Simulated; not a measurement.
# 1T-CaCl2 bilayer (AB) in a perpendicular field

What dipole does a perpendicular field induce in the 1T-CaCl2 bilayer (AB), and does the gap follow? A positive field points along +c.

Method: plane-wave DFT, r2SCAN-D4, built-in PAW.

### Step 1. The structure

The cell holds 6 atoms: 4 Cl and 2 Ca. Its edges and angles: a = 3.762 Å, b = 3.762 Å, c = 50.195 Å, α = 90.0°, β = 90.0°, γ = 120.0°. Regions: layer 1: 1T-CaCl2, 3 atoms (2 Cl and 1 Ca); layer 2: 1T-CaCl2, 3 atoms (2 Cl and 1 Ca). Vacuum lies along c.

### Step 2. Relaxation

The starting cell is a guess, so the in-plane lattice and the atoms are relaxed first, with the slab cut off from its images along the normal.

Input file input.yaml:

```yaml
crystal:
  lattice:
    - [3.762452, 0.0, 0.0]
    - [-1.881226, 3.2583790125, 0.0]
    - [0.0, 0.0, 50.1946283213]
  atoms:
    - { symbol: Cl, position: [0.6666666667, 0.3333333333, 0.4044257459] }
    - { symbol: Ca, position: [0.0, 0.0, 0.4367729738] }
    - { symbol: Cl, position: [0.3333333333, 0.6666666667, 0.4691202017] }
    - { symbol: Cl, position: [0.0, 0.0, 0.5308797983] }
    - { symbol: Ca, position: [0.3333333333, 0.6666666667, 0.5632270262] }
    - { symbol: Cl, position: [0.6666666667, 0.3333333333, 0.5955742541] }
  periodic: [true, true, false]
kpoints:
  mp_grid: { grid: [12, 12, 1] }
hamiltonian:
  xc: r2scan
  dispersion: d4
scf:
  occupations: { method: fermi_dirac, width: 0.05 }
  convergence: { dr2_threshold: 1.0e-09 }
relax:
  f_tol: 0.004
  max_steps: 90
  cell: {}
output:
  write_potential: true
  write_density: true
  volumetric_format: npy
```

Launch:

```sh
> dft run input.yaml --threads 4 --pin off --max-ram 6144MiB --backend cpu --events-out ev --progress --plain --runs-dir out
```

Then come: atoms held, field 0; atoms held, field 0.1 V/Å; atoms held, field -0.1 V/Å; atoms held, field 0.5 V/Å; single point, field -0.3 V/Å; response, atoms held; varying the input. Settings of the main run: cutoff 500 eV, 12×12×1 k-mesh, smearing width 0.02585 eV, 2 layers, stack 1T-CaCl2 bilayer (AB).

What does the calculation give for the gap without field; and equivalent conductor thickness, atoms held?

The induced dipole equals that of a perfect conductor 6.94 Å thick, while the outer atoms lie 8.52 Å apart; an out-of-plane ε follows only once a thickness t is chosen, by 1 − 1/ε = 6.94 Å / t. The gap goes from 6.12 eV to 5.21 eV at 0.5 V/Å. In a field the lowest empty level of a wide-gap layer can be a state in the vacuum, whose place depends on the cell. With the field reversed the gap is 5.66 eV at -0.3 V/Å.

- gap without field: 6.12 eV
- ionisation energy, upper face: 8.40 eV
- electron affinity, upper face: 2.27 eV
- equivalent conductor thickness, atoms held: 6.94 Å

Semilocal functionals give gaps that are too small, and excitons are not included.

Wall times in the study that this comes from, which may hold more runs than are used here (r2SCAN-D4, CaCl2, 6 atoms, cutoff 500 eV), all on 4 threads of Intel Xeon Platinum 8488C (Sapphire Rapids), shared host:

| run | k-mesh | runs | wall time |
| --- | --- | --- | --- |
| cell relaxation | 12×12×1 | 1 | 71 s |
| SCF, bands and DOS | 12×12×1 | 2 | 22 to 24 s each |
| SCF and bands | 12×12×1 | 3 | 16 to 17 s each |
| SCF and bands (altered settings) | 8×8×1 | 1 | 12 s |
| SCF and bands (altered settings) | 12×12×1 | 1 | 16 s |

[Logs are printed without paths, hosts, clocks, repeated set-up lines and the standing remarks that a program may print on its own settings, such as how far it seeks lower states.]

[Hosts, paths, dates, database ids (printed as entryN), source tags and the programs' standing remarks are cut or masked in the printed files.]

[Maps of the electrostatic potential energy from the program leave out the sawtooth potential of an applied field or a dipole correction, so their vacuum need not be flat; planar profiles and work functions include it.]
